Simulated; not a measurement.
# Stack of 2H-VSe2 under 2H-WSSe, shifted by a third of the diagonal in a perpendicular field, part 2 of 6

What dipole does a perpendicular field induce in the stack of 2H-VSe2 under 2H-WSSe, shifted by a third of the diagonal? A positive field points along +c.

Plane-wave DFT, PBE+U-D3(BJ), built-in PAW.

So far. Step 2 (Relaxing the slab): The lattice constant a goes from 3.290 to 3.317 Å.

**3. Atoms held, field 0**

A sawtooth potential applies the field, turning back in the middle of the vacuum. With the dipole correction the typed value is the field outside the slab. The induced dipole is small, so the SCF threshold is tight.

The cell differs from the one that the last finished run ended in (c 51.397 → 27.692 Å).

The input, input.yaml:

```yaml
crystal:
  lattice:
    - [3.3174929512, 0.0, 0.0]
    - [-1.6587464756, 2.8137900817, 0.0]
    - [0.0, 0.0, 27.6922635251]
  atoms:
    - { symbol: Se, position: [0.333197751, 0.6663955021, 0.3250005184], spin: -0.17 }
    - { symbol: V, position: [0.0023969793, 0.0047939586, 0.387519452], spin: 2.05 }
    - { symbol: Se, position: [0.3334271947, 0.6668543894, 0.4492054251], spin: -0.18 }
    - { symbol: Se, position: [0.6662761236, 0.3325522473, 0.5590687245] }
    - { symbol: W, position: [0.3316568428, 0.6633136857, 0.6202731834], spin: -0.01 }
    - { symbol: S, position: [0.6663784418, 0.3327568836, 0.6749994816] }
magnetization:
  spin_polarized: true
kpoints:
  mp_grid: { grid: [18, 18, 1] }
  band_path:
    path: [[0, 0, 0], [0.5, 0, 0], [0.33333333, 0.33333333, 0], [0, 0, 0]]
    npoints: 16
hamiltonian:
  xc: pbe
  dispersion: d3bj
  hubbard: { sites: [{ species: V, l: d, u_eff: 4.0 }] }
scf:
  occupations: { method: fermi_dirac, width: 0.05 }
  convergence: { dr2_threshold: 1.0e-10 }
efield:
  axis: 3
  dipole_correction: true
  ramp_position: 0.97
  ramp_width: 0.06
  amplitude: 0
output:
  dos: { projected: true, e_range: [-6, 5] }
  bader: true
  write_potential: true
  write_density: true
  volumetric_format: npy
  elf: true
```

Command:

```
> dft run input.yaml --threads 4 --pin off --max-ram 12288MiB --backend cpu --events-out ev --progress --plain --runs-dir out
```

Numbers of over 12 decimals in the logs are rounded to 6 here.

What it wrote:

```text
[...]
Crystal: 6 atoms, lattice volume = 258.500 Å³
Basis set: ecut = 420 eV, 5169 PW (Γ)
Bands: 51, of which v1, the nominal top of the filled ones, is band 41 counted from 1 (40 counted from 0)
Symmetry: 2 space group operations
k-points: 91 of 324 (time reversal used)
[...]
Starting moments: Σ|m| = 2.41 μB on 4 of 6 sites
[...]
SCF iter   1: F=—  HF=-30608.902154 eV  |F-HF|=—  |Δ(HF+E_count)|=         —  Δρ=1.94e-2 (↑1.94e-2 ↓1.63e-2)  dr2=2.51e0  dr2_m=3.39e-1  M=1.097 μB ∫|m|=2.621 μB  β_m=0.30  ethr=3.05e-3  p=0.000 e·Å  D=5.19e-7 V/Å  ΔV_dip=-0.00 eV  dr2_dipole=2.05e-2  V_vac-E_F(+/−)=6.27/6.27 eV  ⟨swp⟩=1.1  Hψ=51847  notcnv=0
efield: sawtooth ramp at fractional position 0.9700 (set: `efield.ramp_position`, or a place that a band, a saddle search or an elastic batch's reference lends), width 0.0600; the density the first Hamiltonian is built on has a dipole p = 0.000 e·Å; the dipole correction subtracts the counter field D = 5.19e-7 V/Å, which shifts the + side's vacuum level by -0.00 eV against the − side's; the planar-averaged density in the ramp window peaks in size at 7.2e-6 e/Å³
[...]
SCF iter   2: F=—  HF=-30608.810996 eV  |F-HF|=—  |Δ(HF+E_count)|=   9.12e-2  Δρ=1.20e-2 (↑1.13e-2 ↓1.20e-2)  dr2=2.52e0  dr2_m=1.16e-1  M=1.239 μB ∫|m|=2.970 μB  β_m=1.00  ethr=3.05e-3  p=0.000 e·Å  D=1.17e-7 V/Å  ΔV_dip=-0.00 eV  dr2_dipole=2.23e-2  V_vac-E_F(+/−)=6.55/6.55 eV  ⟨swp⟩=2.0  Hψ=11121  notcnv=0  κ⁻¹=1.0e0(r=1)
[...]
SCF iter  25: F=—  HF=-30608.823494 eV  |F-HF|=—  |Δ(HF+E_count)|=   3.48e-2  Δρ=3.43e-3 (↑3.43e-3 ↓1.25e-3)  dr2=3.44e-1  dr2_m=5.60e-3  M=1.670 μB ∫|m|=3.126 μB  β_m=1.20  ethr=1.43e-6  p=0.024 e·Å  D=1.68e-2 V/Å  ΔV_dip=-0.47 eV  dr2_dipole=1.36e-1  V_vac-E_F(+/−)=5.10/5.56 eV  ⟨swp⟩=3.0  Hψ=20446  notcnv=0  defer=431  κ⁻¹=1.0e0(r=1)
density mixer auto → broyden: no gap read (density of states about μ 0.55 of a free-electron gas's, 44 screened modes)
SCF iter  26: F=—  HF=-30608.796035 eV  |F-HF|=—  |Δ(HF+E_count)|=   2.75e-2  Δρ=1.25e-3 (↑1.25e-3 ↓7.24e-4)  dr2=1.79e-2  dr2_m=5.54e-4  M=1.687 μB ∫|m|=3.174 μB  β_m=1.20  ethr=1.43e-6  p=-0.008 e·Å  D=-5.74e-3 V/Å  ΔV_dip=0.16 eV  dr2_dipole=1.14e-4  V_vac-E_F(+/−)=5.62/5.47 eV  ⟨swp⟩=3.0  Hψ=19269  notcnv=0  defer=461  κ⁻¹=1.5e-2(r=2)
[...]
SCF iter  46: F=-30608.827384 eV  HF=-30608.827384 eV  |F-HF|=4.73e-11  |Δ(HF+E_count)|=  3.57e-10  Δρ=1.01e-7 (↑1.01e-7 ↓8.43e-8)  dr2=5.08e-11  dr2_m=1.35e-12  M=1.902 μB ∫|m|=3.006 μB  ethr=1.00e-12  p=0.001 e·Å  D=9.43e-4 V/Å  ΔV_dip=-0.03 eV  dr2_dipole=6.06e-13  V_vac-E_F(+/−)=5.66/5.69 eV  ⟨swp⟩=11.5  Hψ=30452  notcnv=0
SCF 1 converged in 46 iterations: F = -30608.827384 eV  dr2 = 5.08e-11
[...]
Symmetry: 1 space group operations
k-points: 164 of 324 (time reversal used)
[...]
SCF iter   1: F=—  HF=-30608.827384 eV  |F-HF|=—  |Δ(HF+E_count)|=         —  Δρ=1.13e-7 (↑1.13e-7 ↓9.96e-8)  dr2=5.93e-11  dr2_m=1.83e-12  M=1.902 μB ∫|m|=3.006 μB  ethr=1.00e-12  p=0.001 e·Å  D=9.43e-4 V/Å  ΔV_dip=-0.03 eV  dr2_dipole=6.00e-13  V_vac-E_F(+/−)=5.66/5.69 eV  ⟨swp⟩=2.0  Hψ=84269  notcnv=0
efield: sawtooth ramp at fractional position 0.9700 (kept from the solve that this one continues, or follows in the run), width 0.0600; the density the first Hamiltonian is built on has a dipole p = 0.001 e·Å; the dipole correction subtracts the counter field D = 9.43e-4 V/Å, which shifts the + side's vacuum level by -0.03 eV against the − side's; the planar-averaged density in the ramp window peaks in size at 6.5e-6 e/Å³
[...]
SCF iter   2: F=—  HF=-30608.827383 eV  |F-HF|=—  |Δ(HF+E_count)|=   4.94e-7  Δρ=5.88e-6 (↑5.88e-6 ↓4.09e-6)  dr2=3.80e-7  dr2_m=1.60e-8  M=1.902 μB ∫|m|=3.005 μB  ethr=1.23e-6  p=0.001 e·Å  D=9.18e-4 V/Å  ΔV_dip=-0.03 eV  dr2_dipole=3.99e-9  V_vac-E_F(+/−)=5.66/5.69 eV  ⟨swp⟩=1.0  Hψ=45041  notcnv=0
[...]
SCF iter   6: F=-30608.827384 eV  HF=-30608.827384 eV  |F-HF|=9.46e-11  |Δ(HF+E_count)|=  3.64e-12  Δρ=1.13e-8 (↑6.71e-9 ↓1.13e-8)  dr2=3.82e-13  dr2_m=1.21e-13  M=1.902 μB ∫|m|=3.006 μB  ethr=1.00e-12  p=0.001 e·Å  D=9.43e-4 V/Å  ΔV_dip=-0.03 eV  dr2_dipole=3.28e-14  V_vac-E_F(+/−)=5.66/5.69 eV  ⟨swp⟩=1.1  Hψ=35075  notcnv=0
an SCF along what the orbitals of the run's state read of its open shells (or to have them read: on a GPU, or by another smearing), with 1 of the crystal's symmetry operations given up (164 k-points in place of 91), reached no lower state that the run goes on to. This is no proof of a minimum
[...]
this state was not tested for a lower state beside it, because the mixer in use, unlike msr1, does not test its closes by its own steps (another_mixer; see scf.mixing.algorithm and scf.lower_state_search)
NSCF: frozen V_eff on 49 k-points
[...]
SCF converged after 46 iterations
Magnetization: 1.9021 μB (41.4511 up, 39.5489 down)
Absolute magnetization: 2.9817 μB (∫|ρ↑−ρ↓|, with the PAW one-centre terms)
[...]
Per-site moments (μB) at R_I (Å): [(-0.171362, 1.048671), (2.057994, 1.042607), (-0.179185, 1.042607), (-0.00476208, 1.045076), (-0.00653877, 0.997273), (-0.00115054, 0.997273)]
Free energy (F): -30608.827384 eV
[...]
Internal energy: -30608.811645 eV  (E = F + TS)
E sigma→0 (E₀):  -30608.819514 eV
Entropy (-TS):   -0.015739 eV (-2.623 meV/atom)
Fermi energy:    1.964279 eV
Dipole field:    D = 0.000942 V/Å  (p = 0.001346 e·Å, saw-weighted, corrected)
Work function:   Φ+ = 5.6606 eV   Φ− = 5.6867 eV
Levels:          The Fermi level and band energies are counted from a zero that moves with the ramp; work functions are not
[...]
--- Band table (eV; the first three rows and the last of 182) ---
  k-point 0 ↑: bands = [... 37 lower, 1.1390, 1.4911, 1.5397, 2.0629, 4.4444, 4.6028, 4.6341, 4.7336, ... 6 higher]
  k-point 1 ↑: bands = [... 37 lower, 1.1589, 1.4820, 1.4906, 2.0246, 4.1845, 4.6183, 4.6255, 4.6664, ... 6 higher]
  k-point 2 ↑: bands = [... 37 lower, 1.2113, 1.3284, 1.4494, 1.8891, 3.5829, 4.2155, 4.5014, 4.5434, ... 6 higher]
  k-point 90 ↓: bands = [... 37 lower, 0.0311, 0.8799, 1.3648, 3.9978, 4.4546, 4.6471, 5.1793, 5.7318, ... 6 higher]
Occupation matrices written to <dir>
--- Bader charges: 6 sites ---
  site symbol  charge [e]  shift [e]    m [muB]
     0     Se     -0.6225     0.0002    -0.1687
     1      V      1.2498     0.0006     2.2678
     2     Se     -0.6534     0.0004    -0.1765
     3     Se     -0.5111     0.0011    -0.0085
     4      W      1.2503     0.0033    -0.0096
     5      S     -0.7131     0.0022    -0.0023
  estimated error of the sums over rays = 6.0e-4 e
```

Elapsed: 14 min, on 4 threads of Arm Neoverse V1, shared host; peak memory 8.6 GiB.

Numbers from this step:

```yaml
energy_at_zero_smearing: -30608.8195 eV
total_moment: 1.902 μB
site_moments: -0.1714, 2.058, -0.1792, -0.004762, -0.006539, -0.001151 μB
work_function_upper_face: 5.661 eV
work_function_lower_face: 5.687 eV
dipole_along_the_normal: 0.001346 e·Å
step_between_the_vacuum_levels: -0.02608 eV
```

Running mean over a fixed 2.7 Å (it still follows the layers) of the planar mean; the ramp of the sawtooth is left out. Table of electron's electrostatic potential energy less the Fermi level by z:

```
z (Å)  electron's electrostatic potential energy less the Fermi level (eV)
    4                                                                 5.69
    5                                                                 5.68
    6                                                                 5.64
    7                                                                 4.65
    8                                                                 1.17
    9                                                                -2.52
   10                                                                -5.75
   11                                                                -5.77
   12                                                                -4.62
   13                                                               -0.782
   14                                                                0.159
   15                                                                -1.55
   16                                                                -7.54
   17                                                                -9.76
   18                                                                -9.54
   19                                                                -2.85
   20                                                                 2.12
   21                                                                 5.36
   22                                                                 5.65
   23                                                                 5.66
   24                                                                 5.66
```

The density of states has structure finer than the step of the table below, so its rows give means over 0.25 eV, whole bins alone (the curve runs from -6 to 1.99 eV). Peaks (eV: height): total -4.370: 9.32, -3.460: 7.51, -3.350: 7.54, -2.720: 5.85, -2.200: 9.73, -1.040: 12.9, -0.820: 8.37; up -4.790: 4.45, -4.370: 6.94, -3.350: 5.42, -2.200: 7.49, -2.000: 4.37, -1.090: 5.24, 1.750: 4.85; down -4.460: 4.14, -3.520: 3.64, -2.770: 3.24, -2.140: 3.99, -1.200: 3.39, -1.040: 9.63, -0.820: 4.94.

Density of states against energy, zero at the Fermi level; means over each step; values in states/eV a cell:

```
energy (eV)  total     up   down
      -5.75   2.21   1.11   1.10
      -5.50   3.29   1.78   1.51
      -5.25   2.78   1.73   1.05
      -5.00   2.85   1.77   1.08
      -4.75   3.91   2.17   1.74
      -4.50   4.40   1.97   2.43
      -4.25   5.29   2.82   2.47
      -4.00   4.23   1.99   2.23
      -3.75   4.27   2.75   1.52
      -3.50   5.81   2.81   3.00
      -3.25   4.52   2.52   2.00
      -3.00   4.62   2.15   2.47
      -2.75   4.80   2.12   2.68
      -2.50   3.09   1.64   1.44
      -2.25   5.95   3.87   2.08
      -2.00   6.91   3.90   3.00
      -1.75   5.52   2.92   2.59
      -1.50   4.52   3.00   1.52
      -1.25   4.60   2.47   2.12
      -1.00   7.92   3.72   4.20
      -0.75   5.61   3.03   2.57
      -0.50   4.15   2.17   1.97
      -0.25   2.92   1.46   1.46
       0.00   1.88  0.866   1.01
       0.25   1.20  0.467  0.734
       0.50  0.714  0.339  0.375
       0.75  0.383  0.247  0.135
       1.00  0.184  0.184      0
       1.25   1.06   1.06      0
       1.50   1.44   1.33  0.113
       1.75   3.61   3.20  0.412
```

Projected DOS per atom over height of the atomic layer and energy from the Fermi level. Layers: Se V Se Se W S from below.

Ten even steps from '0' (0.00 states/eV) to '9' (1.77 states/eV), each cell a mean:
```
291150
040010
010000
000000
211000
322010
443041
444293
989353
655311
554854
464846
534222
534255
323456
445346
535233
524557
223433
112323
001454
000333
```
Columns: height of the atomic layer (Å) from 9 to 18.7 (not evenly spaced); rows upwards: energy from the Fermi level (eV) from -5.96 to 1.96.

Projected DOS per atom, spin up over height of the atomic layer and energy from the Fermi level. Layers: Se V Se Se W S from below.

Ten even steps from '_' (0.00 states/eV) to '@' (1.46 states/eV), each cell a mean:
```
::@@::__--__
..++..______
__..________
____________
____________
......______
..==..__::__
::==::..**::
--##==..::..
==++==::....
--++::==--::
--**--++::==
::--::......
::::::..::::
..::..::--==
--==--::::--
::----......
::....----==
..::::::....
..::::::....
____..::--::
______::::..
```
Columns: height of the atomic layer (Å) from 9 to 18.7 (not evenly spaced); rows upwards: energy from the Fermi level (eV) from -5.96 to 1.96.

Projected DOS per atom, spin down over height of the atomic layer and energy from the Fermi level. Layers: Se V Se Se W S from below.

Ten even steps from '_' (0.00 states/eV) to '@' (1.03 states/eV), each cell a mean:
```
__..__..==__
____________
____________
____________
::....______
--..--__..__
==..==__==__
==..==..%%::
@@--@@--==--
--..==::....
==..--##====
--__::**==++
++..==::....
++..++::====
--__----==++
==..==--==++
++..++::::--
==..======++
..__--==::--
____..::::::
______--====
______----::
```
Columns: height of the atomic layer (Å) from 9 to 18.7 (not evenly spaced); rows upwards: energy from the Fermi level (eV) from -5.96 to 1.96.

Deep bands are left out, so band numbers here count from the lowest band kept and differ from the log's. Electronic bands along the path, in eV, zero at the Fermi level; # counts the bands kept:

```
      point  up #12  up #13  up #14  up #15  down #9  down #10  down #12  down #13
          Γ   -0.47   -0.42    0.10    2.48     0.04      0.25      0.79      0.82
    halfway   -1.18   -1.06   -0.87    0.87    -1.72     -1.14     -0.18      0.17
  (1/2,0,0)   -1.20   -1.11   -1.01    0.09    -1.22     -1.16     -0.82     -0.20
    halfway   -1.52   -1.12   -0.54   -0.43    -2.18     -1.87     -1.08     -0.52
(1/3,1/3,0)   -1.58   -0.88   -0.75   -0.14    -3.02     -2.44     -1.03     -0.14
    halfway   -0.89   -0.84   -0.79    0.23    -1.63     -1.32     -0.64     -0.57
          Γ   -0.47   -0.42    0.10    2.48     0.04      0.25      0.79      0.82
```

Spin density in the ca plane at fractional y = 0.663, with atoms of Se and W within 0.2 Å of it.

Ten even steps from '0' (-0.06 e/Å³) to '9' (0.21 e/Å³), each cell a mean:
```
11122478532111122222222222222222222222222222
11122489632211122222222222222222222222222222
11112356432111122222222222222222222222222222
11111233321001112222222222222222222222222222
11100122210111112222222222222222222222222222
12410122100331112222221122112222222222222222
11210122100221112222221222122222222222222222
11001233210001112222222222222222222222222222
11112344321111122222222222222222222222222222
```
Columns run along c (16.0 Å, from fractional 0.30 to 0.88 of the cell), rows up along a (3.3 Å). Atoms in or near the plane, at fractional coordinates: Se at (0.33, 0.33), Se at (0.45, 0.33), W at (0.62, 0.33).

ELF in the ca plane at fractional y = 0.663, with atoms of Se and W within 0.2 Å of it. It is the smooth field of the valence electrons, not physical close to the nuclei.

Ten even steps from '0' (0.00) to '9' (0.88), each cell a mean:
```
00000000000000001133442122124432102688775323
00000000000000000012221132112211002788776433
00000000000000012456664211246665201577775322
00000000000000247888887412588888720245653354
00000000000001479997678623687679950012334667
00000000000002589984268623685259961001225724
00000000000002579995368623686369961001225745
00000000000001368998788522688789830124433576
00000000000000125788886311368887511367763232
```
Columns run along c (16.0 Å, from fractional 0.07 to 0.65 of the cell), rows up along a (3.3 Å). Atoms in or near the plane, at fractional coordinates: Se at (0.33, 0.33), Se at (0.45, 0.33), W at (0.62, 0.33).

Electrostatic potential energy in the ca plane at fractional y = 0.663, with atoms of Se and W within 0.2 Å of it. With pseudopotentials it is smooth inside the atoms' cores, unlike the true potential.

Values in eV, 5 rows by 16 columns, each cell a mean:
```
  8   8   8   8   8   7   6   4  -2  -4   4   6   5  -6  -2   2
  8   8   8   8   8   7   4  -2   0  -1  -2   2   6  -1  -2  -8
  8   8   8   8   8   7  -7 -13  -2   0 -13  -9   6   5  -9 -33
  8   8   8   8   8   7  -8  -9  -4  -1 -10  -9   6   5 -12 -34
  8   8   8   8   8   7   0 -10   0   0  -9  -3   6   2  -3 -20
```
Columns run along c (16.0 Å, from fractional 0.07 to 0.65 of the cell; values clipped at the 3rd and 97th percentile), rows up along a (3.3 Å). Atoms in or near the plane, at fractional coordinates: Se at (0.33, 0.33), Se at (0.45, 0.33), W at (0.62, 0.33).

The work function of the upper face is 5.66 eV.

**4. Atoms held, field 0.1 V/Å**

Edit input.yaml of step 3 so:

```diff
@@ -29,8 +29,6 @@
   dipole_correction: true
-  ramp_position: 0.97
-  ramp_width: 0.06
-  amplitude: 0
+  ramp_position: 0.9549
+  ramp_width: 0.0849
+  amplitude: 0.1
 output:
-  dos: { projected: true, e_range: [-6, 5] }
-  bader: true
   write_potential: true
@@ -38,2 +36 @@
   volumetric_format: npy
-  elf: true
```

What it wrote:

```text
[...]
Crystal: 6 atoms, lattice volume = 258.500 Å³
Basis set: ecut = 420 eV, 5169 PW (Γ)
Bands: 51, of which v1, the nominal top of the filled ones, is band 41 counted from 1 (40 counted from 0)
Symmetry: 2 space group operations
k-points: 91 of 324 (time reversal used)
[...]
Starting moments: Σ|m| = 2.41 μB on 4 of 6 sites
[...]
k-point 1 ↑: bands = [... 37 lower, 1.1552, 1.4794, 1.4881, 2.0325, 4.1782, 4.6154, 4.6227, 4.6715, ... 6 higher]
  k-point 2 ↑: bands = [... 37 lower, 1.2071, 1.3262, 1.4472, 1.8964, 3.5758, 4.2106, 4.5057, 4.5458, ... 6 higher]
  k-point 90 ↓: bands = [... 37 lower, 0.0382, 0.8711, 1.3703, 4.0024, 4.4524, 4.6479, 5.1893, 5.7254, ... 6 higher]
Occupation matrices written to <dir>
[key lines of the parts left out:]
SCF converged after 41 iterations
Magnetization: 1.9029 μB (41.4515 up, 39.5485 down)
Free energy (F): -30608.830555 eV
Fermi energy:    1.961432 eV
Dipole field:    D = 0.043455 V/Å  (p = 0.062078 e·Å, saw-weighted, corrected)
```

Wall time 14 min (4 threads); peak memory 8.7 GiB.

The dipole is 0.0621 e·Å, 0.0607 e·Å from its value without field.

(Part 2 of 6 ends here.)

[Logs are printed without paths, hosts, clocks, repeated set-up lines and the standing remarks that a program may print on its own settings, such as how far it seeks lower states.]

[Hosts, paths, dates, database ids (printed as entryN), source tags and the programs' standing remarks are cut or masked in the printed files.]

[Maps of the electrostatic potential energy from the program leave out the sawtooth potential of an applied field or a dipole correction, so their vacuum need not be flat; planar profiles and work functions include it.]

[The density of states shown here was stored with 400 of the rows of the run's finer table, so its peaks can read low, often by over a quarter, or be missed, and its means over a window can be off by a tenth or more.]
